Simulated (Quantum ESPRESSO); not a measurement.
**RbLiH2 (invented, alpha-NaFeO2 type): deformation potentials from strained cells**

Aim: how do the band edges of RbLiH2 (invented, alpha-NaFeO2 type) move and split under small strains? The cell was relaxed beforehand at this level; its volume lies 2.2 % under that of the starting entry.

Calculated with Quantum ESPRESSO 7.5; DFT PBEsol, scalar-relativistic, plane waves, PseudoDojo norm-conserving pseudopotentials.

## 1. Starting point

It takes space group R-3m (No. 166, trigonal). Conventional cell: a = 3.502 Å, b = 3.502 Å, c = 18.103 Å, α = 90.00°, β = 90.00°, γ = 120.00°. Li has 6 H at 2.31 Å nearest. Rb has 6 H at 2.78 Å nearest. H has 3 Li at 2.31 Å and 3 Rb at 2.78 Å nearest. Farther neighbours are not listed.

## 2. Ground state

The self-consistent density of the unstrained cell, on which its band runs build.

The input, scf.in:

```
&control
   calculation = 'scf'
   prefix = 'x'
   outdir = './tmp'
   pseudo_dir = './pseudo'
   tprnfor = .true.
   tstress = .true.
/
&system
   ibrav = 0
   nat = 4
   ntyp = 3
   ecutwfc = 74.0
   occupations = 'fixed'
   nbnd = 9
/
&electrons
   conv_thr = 1.0d-12
   mixing_beta = 0.7
   electron_maxstep = 100
/
ATOMIC_SPECIES
 Li      6.9400  Li.upf
 Rb     85.4678  Rb.upf
 H       1.0080  H.upf
CELL_PARAMETERS angstrom
     1.751177197    1.011042626    6.034478930
    -1.751177197    1.011042626    6.034478930
     0.000000000   -2.022085253    6.034478930
ATOMIC_POSITIONS crystal
 Li     0.000000000   0.000000000   0.000000000
 Rb     0.500000000   0.500000000   0.500000000
 H      0.272201237   0.272201237   0.272201237
 H      0.727798763   0.727798763   0.727798763
K_POINTS automatic
 9 9 9 0 0 0
```

Run with:

```
OMP_NUM_THREADS=1 mpirun -n 4 pw.x -nk 4 -in scf.in > scf.out
```

The program printed:

```text
Program PWSCF v.7.5

     This program is part of the open-source Quantum ESPRESSO suite
     for quantum simulation of materials; please cite
         "P. Giannozzi et al., J. Phys.:Condens. Matter 21 395502 (2009);
         "P. Giannozzi et al., J. Phys.:Condens. Matter 29 465901 (2017);
         "P. Giannozzi et al., J. Chem. Phys. 152 154105 (2020);
     in publications or presentations arising from this work. More details at

     Message from routine setup:
[...]
SCF correction compared to forces is large: reduce conv_thr to get better values

     Computing stress (Cartesian axis) and pressure

          total   stress  (Ry/bohr**3)                   (kbar)     P=       -0.01
  -0.00000037  -0.00000000   0.00000000           -0.05       -0.00        0.00
   0.00000000  -0.00000037  -0.00000000            0.00       -0.05       -0.00
   0.00000000  -0.00000000   0.00000062            0.00       -0.00        0.09

     Writing all to output data dir ./tmp/x.save/ :
     XML data file, charge density, pseudopotentials, collected wavefunctions

   JOB DONE.
[key lines of the parts left out:]
!    total energy              =     -70.72856518 Ry
convergence has been achieved in  10 iterations
```

The job ended after 54 s (4 MPI ranks of Arm Neoverse V1, shared host; peak memory 0.14 GiB).

This step gave:

```
free energy                  : -962.3112 eV
energy per atom              : -240.5778 eV
volume per atom              : 16.03 Å³
pressure                     : -3.33e-4 GPa
gap on the ground-state mesh : 2.504 eV
```

At this level the gap is 2.50 eV on the k-mesh of the self-consistent run, which can miss the band edges.

## 3. Effective masses

Central differences along 13 directions give the curvature at each extremum. Two step lengths are used, which the caption names.

The input, bands.in:

```
&control
  verbosity = 'high'
   calculation = 'bands'
   prefix = 'x'
   outdir = './tmp'
   pseudo_dir = './pseudo'
/
&system
  nbnd = 17
   ibrav = 0
   nat = 4
   ntyp = 3
   ecutwfc = 74.0
   occupations = 'fixed'
/
&electrons
  diago_full_acc = .true.
  diago_thr_init = 1.0d-9
   conv_thr = 1.0d-12
   mixing_beta = 0.7
   electron_maxstep = 100
/
ATOMIC_SPECIES
 Li      6.9400  Li.upf
 Rb     85.4678  Rb.upf
 H       1.0080  H.upf
CELL_PARAMETERS angstrom
     1.751177197    1.011042626    6.034478930
    -1.751177197    1.011042626    6.034478930
     0.000000000   -2.022085253    6.034478930
ATOMIC_POSITIONS crystal
 Li     0.000000000   0.000000000   0.000000000
 Rb     0.500000000   0.500000000   0.500000000
 H      0.272201237   0.272201237   0.272201237
 H      0.727798763   0.727798763   0.727798763
K_POINTS crystal
 265
   0.000000000 -0.500000000 -0.500000000 1
   0.011148340 -0.511148340 -0.500000000 1
   0.006436497 -0.493563503 -0.512872995 1
   0.038416686 -0.461583314 -0.461583314 1
   0.012434358 -0.503331776 -0.509102582 1
   0.003331776 -0.512434358 -0.490897418 1
   0.035047766 -0.480718368 -0.472835301 1
  -0.019281632 -0.535047766 -0.527164699 1
      [... 257 more points cut here ...]
```

Run with:

```
OMP_NUM_THREADS=1 mpirun -n 4 pw.x -nk 4 -in bands.in > bands.out
```

The program printed:

```text
[banner, memory and clock lines left out]
Program PWSCF v.7.5

     Atomic positions and unit cell read from directory:
     ./tmp/x.save/

     Message from routine setup:
     using ibrav=0 with symmetry is DISCOURAGED, use correct ibrav instead

     G-vector sticks info

     bravais-lattice index     =            0
     lattice parameter (alat)  =      12.0267  a.u.
     unit-cell volume          =     432.6007 (a.u.)^3
     number of atoms/cell      =            4
     number of atomic types    =            3
     number of electrons       =        14.00
[...]
k = 0.9491 0.5246-0.3515 (  4639 PWs)   bands (ev):

   -41.6821 -23.8557  -9.1286  -7.8188  -7.8046   1.6267   1.8239   5.1857
[...]
15.1947

          k = 0.9086 0.5651-0.3515 (  4641 PWs)   bands (ev):

[...]
15.2448

          k = 0.9086 0.5246-0.3110 (  4640 PWs)   bands (ev):

[...]
15.2238

     [... levels at further points cut ...]
          k = 0.0175-0.0175-0.0175 (  4648 PWs)   bands (ev):

   -41.6846 -24.0931  -8.2140  -7.4521  -7.4499  -0.7458   2.2229   5.1972
     9.6312   9.6494  11.6779  11.8095  12.5828  12.5878  12.8401  14.1406
    14.1472

     XML data file, pseudopotentials, collected wavefunctions
```

It took 3.4 min on 4 MPI ranks; peak memory 0.11 GiB.

Numbers from this step:

```
gap                             : 2.477 eV
least direct gap at the extrema : 2.618 eV
```

Principal masses from central differences at 0.008 and 0.03 1/Å; none where several bands meet, where no mass tensor could be fitted or where the gap at the point is too small for a parabola; 0.04 and 0.08 1/Å away from Γ, extrapolated to zero step, since the plane-wave count jumps with k. Band extrema:

| band | point | k1 | k2 | k3 | valleys in the zone | degeneracy | E - E_VBM (eV) | direct gap there (eV) | m1 (m_e) | m2 (m_e) | m3 (m_e) | DOS mass of one valley (m_e) | conductivity mass (m_e) | non-parabolicity (1/eV) |
| --- | --- | --- | --- | --- | --- | --- | --- | --- | --- | --- | --- | --- | --- | --- |
| conduction | F | 0 | 0.5 | -0.5 | 3 | 1 | 2.477 | 3.374 | 0.397 | 0.477 | 4.63 | 0.957 | 0.621 | - |
| conduction | Γ | 0 | 0 | 0 | 1 | 1 | 2.493 | 2.963 | 0.349 | 0.502 | 0.502 | 0.444 | 0.438 | - |
| conduction | L | 0 | 0 | -0.5 | 3 | 1 | 2.618 | 2.618 | - | - | - | - | - | - |
| valence | L | 0 | 0 | -0.5 | 3 | 1 | 0 | 2.618 | - | - | - | - | - | - |
| valence | Γ | 0 | 0 | 0 | 1 | 1 | -0.4698 | 2.963 | - | - | - | - | - | - |

The refined gap is 2.477 eV, 27 meV under the value on the ground-state mesh, which misses an extremum.

## 4. Ground state of the strained cell: uniform, +1 %

Uniform scaling of the cell gives the volume potentials and the stiffness against it.

The cell differs from the one that the last finished run ended in (a 6.364 → 6.428 Å, b 6.364 → 6.428 Å, c 6.364 → 6.428 Å).

The input, relax.in:

```
&control
   calculation = 'relax'
   prefix = 'x'
   outdir = './tmp'
   pseudo_dir = './pseudo'
   tprnfor = .true.
   tstress = .true.
   forc_conv_thr = 1.5d-04
   etot_conv_thr = 1.0d-06
   nstep = 40
/
&system
   ibrav = 0
   nat = 4
   ntyp = 3
   ecutwfc = 74.0
   occupations = 'fixed'
   nbnd = 9
/
&electrons
   conv_thr = 1.0d-10
   mixing_beta = 0.7
   electron_maxstep = 100
/
&ions
/
ATOMIC_SPECIES
 Li      6.9400  Li.upf
 Rb     85.4678  Rb.upf
 H       1.0080  H.upf
CELL_PARAMETERS angstrom
     1.768688969    1.021153053    6.094823719
    -1.768688969    1.021153053    6.094823719
     0.000000000   -2.042306105    6.094823719
ATOMIC_POSITIONS crystal
 Li     0.000000000   0.000000000   0.000000000
 Rb     0.500000000   0.500000000   0.500000000
 H      0.272201237   0.272201237   0.272201237
 H      0.727798763   0.727798763   0.727798763
K_POINTS automatic
 6 6 6 0 0 0
```

Run with:

```
OMP_NUM_THREADS=1 mpirun -n 4 pw.x -nk 4 -in relax.in > relax.out
```

The program printed:

```text
[banner, memory and clock lines left out]
Program PWSCF v.7.5

     Message from routine setup:
     using ibrav=0 with symmetry is DISCOURAGED, use correct ibrav instead

     G-vector sticks info

     bravais-lattice index     =            0
     lattice parameter (alat)  =      12.1470  a.u.
     unit-cell volume          =     445.7089 (a.u.)^3
     number of atoms/cell      =            4
     number of atomic types    =            3
     number of electrons       =        14.00
[...]
bfgs converged in   8 scf cycles and   7 bfgs steps
     (criteria: energy <  1.0E-06 Ry, force <  1.5E-04 Ry/Bohr)

     End of BFGS Geometry Optimization

     Final energy             =     -70.7283373955 Ry

     File ./tmp/x.bfgs deleted, as requested
Begin final coordinates

ATOMIC_POSITIONS (crystal)
[...]
H                0.2716455433        0.2716455433        0.2716455433
H                0.7283544567        0.7283544567        0.7283544567
End final coordinates

     XML data file, charge density, pseudopotentials, collected wavefunctions
[key lines of the parts left out:]
!    total energy              =     -70.72833740 Ry
convergence has been achieved in   6 iterations
```

The job ended after 1.7 min (4 MPI ranks; peak memory 0.17 GiB).

Relaxation path:

```csv
step,energy less that of the first step (eV),largest force (eV/Å)
1,0.0000,0.0264
2,0.0000,0.0250
3,-0.0001,0.0234
4,-0.0001,0.0211
5,-0.0001,0.0176
6,-0.0002,0.0124
7,-0.0003,0.0045
8,-0.0003,0.0000
```

The atoms that moved most (Å):

```
atom     dx     dy      dz  length
  H4  0.000  0.000   0.010   0.010
  H3  0.000  0.000  -0.010   0.010
```

The relaxed structure:

```cif
data_structure
_symmetry_space_group_name_H-M 'P 1'
_symmetry_Int_Tables_number 1
_cell_length_a 6.4279
_cell_length_b 6.4279
_cell_length_c 6.4279
_cell_angle_alpha 31.943
_cell_angle_beta 31.943
_cell_angle_gamma 31.943
_cell_volume 66.05
loop_
_atom_site_label
_atom_site_type_symbol
_atom_site_fract_x
_atom_site_fract_y
_atom_site_fract_z
_atom_site_occupancy
Li1 Li 0.00000 0.00000 0.00000 1
Rb2 Rb 0.50000 0.50000 0.50000 1
H3 H 0.27165 0.27165 0.27165 1
H4 H 0.72835 0.72835 0.72835 1
```

From the first step to the last the energy fell by 0.000 eV, and the largest move was 0.010 Å (H3 and 1 other atom alike).

## 5. Strained cell: uniform, +1 %

The levels at the band extrema in this cell.

The input, bands.in:

```
&control
  verbosity = 'high'
   calculation = 'bands'
   prefix = 'x'
   outdir = './tmp'
   pseudo_dir = './pseudo'
/
&system
  nbnd = 14
   ibrav = 0
   nat = 4
   ntyp = 3
   ecutwfc = 74.0
   occupations = 'fixed'
/
&electrons
  diago_full_acc = .true.
  diago_thr_init = 1.0d-9
   conv_thr = 1.0d-10
   mixing_beta = 0.7
   electron_maxstep = 100
/
ATOMIC_SPECIES
 Li      6.9400  Li.upf
 Rb     85.4678  Rb.upf
 H       1.0080  H.upf
CELL_PARAMETERS angstrom
     1.768688969    1.021153053    6.094823719
    -1.768688969    1.021153053    6.094823719
     0.000000000   -2.042306105    6.094823719
ATOMIC_POSITIONS crystal
 Li     0.000000000   0.000000000   0.000000000
 Rb     0.500000000   0.500000000   0.500000000
 H      0.271645543   0.271645543   0.271645543
 H      0.728354457   0.728354457   0.728354457
K_POINTS crystal
 10
   0.000000000  0.500000000  0.500000000 1
   0.500000000  0.000000000  0.500000000 1
   0.500000000  0.500000000  0.000000000 1
   0.000000000  0.000000000  0.000000000 1
   0.000000000  0.000000000  0.500000000 1
   0.000000000  0.500000000  0.000000000 1
   0.500000000  0.000000000  0.000000000 1
   0.000000000  0.000000000  0.500000000 1
   0.000000000  0.500000000  0.000000000 1
   0.500000000  0.000000000  0.000000000 1
```

Run with:

```
OMP_NUM_THREADS=1 mpirun -n 4 pw.x -nk 4 -in bands.in > bands.out
```

The program printed:

```text
[banner, memory and clock lines left out]
Program PWSCF v.7.5

     Atomic positions and unit cell read from directory:
     ./tmp/x.save/

     Message from routine setup:
     using ibrav=0 with symmetry is DISCOURAGED, use correct ibrav instead

     G-vector sticks info

     bravais-lattice index     =            0
     lattice parameter (alat)  =      12.1470  a.u.
     unit-cell volume          =     445.7089 (a.u.)^3
     number of atoms/cell      =            4
     number of atomic types    =            3
     number of electrons       =        14.00
[...]
k = 0.0000 1.0491 0.3515 (  4798 PWs)   bands (ev):

   -41.9696 -24.0468  -9.2491  -8.0223  -7.9971   1.4890   1.6307   4.9890
     7.2576   7.9063   9.7073  10.7346  11.0311  11.1495

          k = 0.0000 0.0000 0.0000 (  4741 PWs)   bands (ev):

   -41.9717 -24.2620  -8.3763  -7.6784  -7.6784  -0.8727   2.0002   4.9748
     9.4203   9.4203  11.4089  11.4332  12.2913  12.2913

     [... levels at further points cut ...]
          k = 0.9086 0.5246 0.1758 (  4804 PWs)   bands (ev):

   -41.9696 -24.0469  -9.2484  -8.0219  -7.9899   0.8216   2.4788   5.1446
     6.4901   7.5565   9.6609  10.9577  11.0998  13.4327

     XML data file, pseudopotentials, collected wavefunctions
```

Wall time 7.2 s (4 MPI ranks); peak memory 0.17 GiB; 29 s of CPU time.

From the highest filled level of the list; bands 1 to 7 are filled. Levels at the listed points:

| k1 | k2 | k3 | band 5 (eV) | band 6 (eV) | band 7 (eV) | band 8 (eV) | band 9 (eV) | band 10 (eV) |
| --- | --- | --- | --- | --- | --- | --- | --- | --- |
| 0 | 0.5 | 0.5 | -10.48 | -0.9899 | -0.8482 | 2.51 | 4.779 | 5.427 |
| 0.5 | 0 | 0.5 | -10.48 | -0.9899 | -0.8482 | 2.51 | 4.779 | 5.427 |
| 0.5 | 0.5 | 0 | -10.48 | -0.9899 | -0.8482 | 2.51 | 4.779 | 5.427 |
| 0 | 0 | 0 | -10.16 | -3.352 | -0.4787 | 2.496 | 6.941 | 6.941 |
| 0 | 0 | 0.5 | -10.47 | -1.657 | 0 | 2.666 | 4.011 | 5.078 |
| 0 | 0.5 | 0 | -10.47 | -1.657 | 0 | 2.666 | 4.011 | 5.078 |
| 0.5 | 0 | 0 | -10.47 | -1.657 | 0 | 2.666 | 4.011 | 5.078 |
| 0 | 0 | 0.5 | -10.47 | -1.657 | 0 | 2.666 | 4.011 | 5.078 |
| 0 | 0.5 | 0 | -10.47 | -1.657 | 0 | 2.666 | 4.011 | 5.078 |
| 0.5 | 0 | 0 | -10.47 | -1.657 | 0 | 2.666 | 4.011 | 5.078 |

## 6. Ground state of the strained cell: uniform, -1 %

The opposite sign, so that central differences cancel the even orders.

The cell differs from the one that the last finished run ended in (a 6.428 → 6.301 Å, b 6.428 → 6.301 Å, c 6.428 → 6.301 Å).

Changes to relax.in since step 4:

```diff
@@ -31,5 +31,5 @@
 CELL_PARAMETERS angstrom
-     1.768688969    1.021153053    6.094823719
-    -1.768688969    1.021153053    6.094823719
-     0.000000000   -2.042306105    6.094823719
+     1.733665425    1.000932200    5.974134141
+    -1.733665425    1.000932200    5.974134141
+     0.000000000   -2.001864400    5.974134141
 ATOMIC_POSITIONS crystal
```

Run with:

```
OMP_NUM_THREADS=1 mpirun -n 4 pw.x -nk 4 -in relax.in > relax.out
```

The program printed:

```text
[banner, memory and clock lines left out]
Program PWSCF v.7.5

     Message from routine setup:
     using ibrav=0 with symmetry is DISCOURAGED, use correct ibrav instead

     G-vector sticks info

     bravais-lattice index     =            0
     lattice parameter (alat)  =      11.9064  a.u.
     unit-cell volume          =     419.7520 (a.u.)^3
     number of atoms/cell      =            4
     number of atomic types    =            3
     number of electrons       =        14.00
[...]
bfgs converged in   8 scf cycles and   7 bfgs steps
     (criteria: energy <  1.0E-06 Ry, force <  1.5E-04 Ry/Bohr)

     End of BFGS Geometry Optimization

     Final energy             =     -70.7282960878 Ry

     File ./tmp/x.bfgs deleted, as requested
Begin final coordinates

ATOMIC_POSITIONS (crystal)
[...]
H                0.2727681428        0.2727681428        0.2727681428
H                0.7272318572        0.7272318572        0.7272318572
End final coordinates

     XML data file, charge density, pseudopotentials, collected wavefunctions
[key lines of the parts left out:]
!    total energy              =     -70.72829609 Ry
convergence has been achieved in   6 iterations
```

Run time: 1.8 min. Hardware: 4 MPI ranks; peak memory 0.17 GiB; 7.3 min of CPU time.

Relaxation path:

```
step  energy less that of the first step (eV)  largest force (eV/Å)
   1                                   0.0000                0.0291
   2                                   0.0000                0.0274
   3                                  -0.0001                0.0255
   4                                  -0.0001                0.0227
   5                                  -0.0002                0.0184
   6                                  -0.0002                0.0120
   7                                  -0.0003                0.0025
   8                                  -0.0003                0.0000
```

The atoms that moved most (Å):

```csv
atom,dx,dy,dz,length
H3,0.000,0.000,0.010,0.010
H4,0.000,0.000,-0.010,0.010
```

Final coordinates:

```xyz
4
Lattice="1.7337 1.0009 5.9741 -1.7337 1.0009 5.9741 0.0000 -2.0019 5.9741" Properties=species:S:1:pos:R:3 pbc="T T T"
Li    0.0000    0.0000    0.0000
Rb    0.0000    0.0000    8.9612
H     0.0000    0.0000    4.8887
H     0.0000    0.0000   13.0337
```

First to last step the energy falls by 0.000 eV; the largest move, 0.010 Å, is that of H3 and 1 other atom alike.

## 7. Strained cell: uniform, -1 %

Changes to bands.in since step 5:

```diff
@@ -27,5 +27,5 @@
 CELL_PARAMETERS angstrom
-     1.768688969    1.021153053    6.094823719
-    -1.768688969    1.021153053    6.094823719
-     0.000000000   -2.042306105    6.094823719
+     1.733665425    1.000932200    5.974134141
+    -1.733665425    1.000932200    5.974134141
+     0.000000000   -2.001864400    5.974134141
 ATOMIC_POSITIONS crystal
@@ -33,4 +33,4 @@
  Rb     0.500000000   0.500000000   0.500000000
- H      0.271645543   0.271645543   0.271645543
- H      0.728354457   0.728354457   0.728354457
+ H      0.272768143   0.272768143   0.272768143
+ H      0.727231857   0.727231857   0.727231857
 K_POINTS crystal
```

Run with:

```
OMP_NUM_THREADS=1 mpirun -n 4 pw.x -nk 4 -in bands.in > bands.out
```

The program printed:

```text
[banner, memory and clock lines left out]
Program PWSCF v.7.5

     Atomic positions and unit cell read from directory:
     ./tmp/x.save/

     Message from routine setup:
     using ibrav=0 with symmetry is DISCOURAGED, use correct ibrav instead

     G-vector sticks info

     bravais-lattice index     =            0
     lattice parameter (alat)  =      11.9064  a.u.
     unit-cell volume          =     419.7520 (a.u.)^3
     number of atoms/cell      =            4
     number of atomic types    =            3
     number of electrons       =        14.00
[...]
k = 0.0000 1.0491 0.3515 (  4532 PWs)   bands (ev):

   -41.3868 -23.6569  -9.0155  -7.6065  -7.6035   1.8329   1.9739   5.3629
     7.8412   8.3494  10.1827  11.2832  11.6774  11.8769

          k = 0.0000 0.0000 0.0000 (  4495 PWs)   bands (ev):

   -41.3896 -23.9209  -8.0488  -7.2108  -7.2108  -0.6195   2.4648   5.4141
     9.8783   9.8783  12.0056  12.1336  12.9156  12.9156

     [... levels at further points cut ...]
          k = 0.9086 0.5246 0.1758 (  4520 PWs)   bands (ev):

   -41.3868 -23.6569  -9.0146  -7.6060  -7.5941   1.1002   2.9233   5.4893
     6.8542   8.1738  10.1891  11.6888  11.7356  14.3073

     XML data file, pseudopotentials, collected wavefunctions
```

Wall time 7.5 s (4 MPI ranks); peak memory 0.17 GiB; 30 s of CPU time.

From the highest filled level of the list; bands 1 to 7 are filled. Levels at the listed points:

```
 k1   k2   k3  band 5 (eV)  band 6 (eV)  band 7 (eV)  band 8 (eV)  band 9 (eV)  band 10 (eV)
  0  0.5  0.5       -10.53       -1.091      -0.9494         2.44        4.918         5.426
0.5    0  0.5       -10.53       -1.091      -0.9494         2.44        4.918         5.426
0.5  0.5    0       -10.53       -1.091      -0.9494         2.44        4.918         5.426
  0    0    0       -10.13       -3.543      -0.4585        2.491        6.955         6.955
  0    0  0.5       -10.52       -1.823            0        2.566        3.931          5.25
  0  0.5    0       -10.52       -1.823            0        2.566        3.931          5.25
0.5    0    0       -10.52       -1.823            0        2.566        3.931          5.25
  0    0  0.5       -10.52       -1.823            0        2.566        3.931          5.25
  0  0.5    0       -10.52       -1.823            0        2.566        3.931          5.25
0.5    0    0       -10.52       -1.823            0        2.566        3.931          5.25
```

(Part 1 of 3 ends here.)

[Launcher and loader lines and one remark on files are left out of these logs.]

[Logs are printed without paths, hosts, clocks, repeated set-up lines and the standing remarks that a program may print on its own settings, such as how far it seeks lower states.]

[Hosts, paths, dates, database ids (printed as entryN), source tags and the programs' standing remarks are cut or masked in the printed files.]
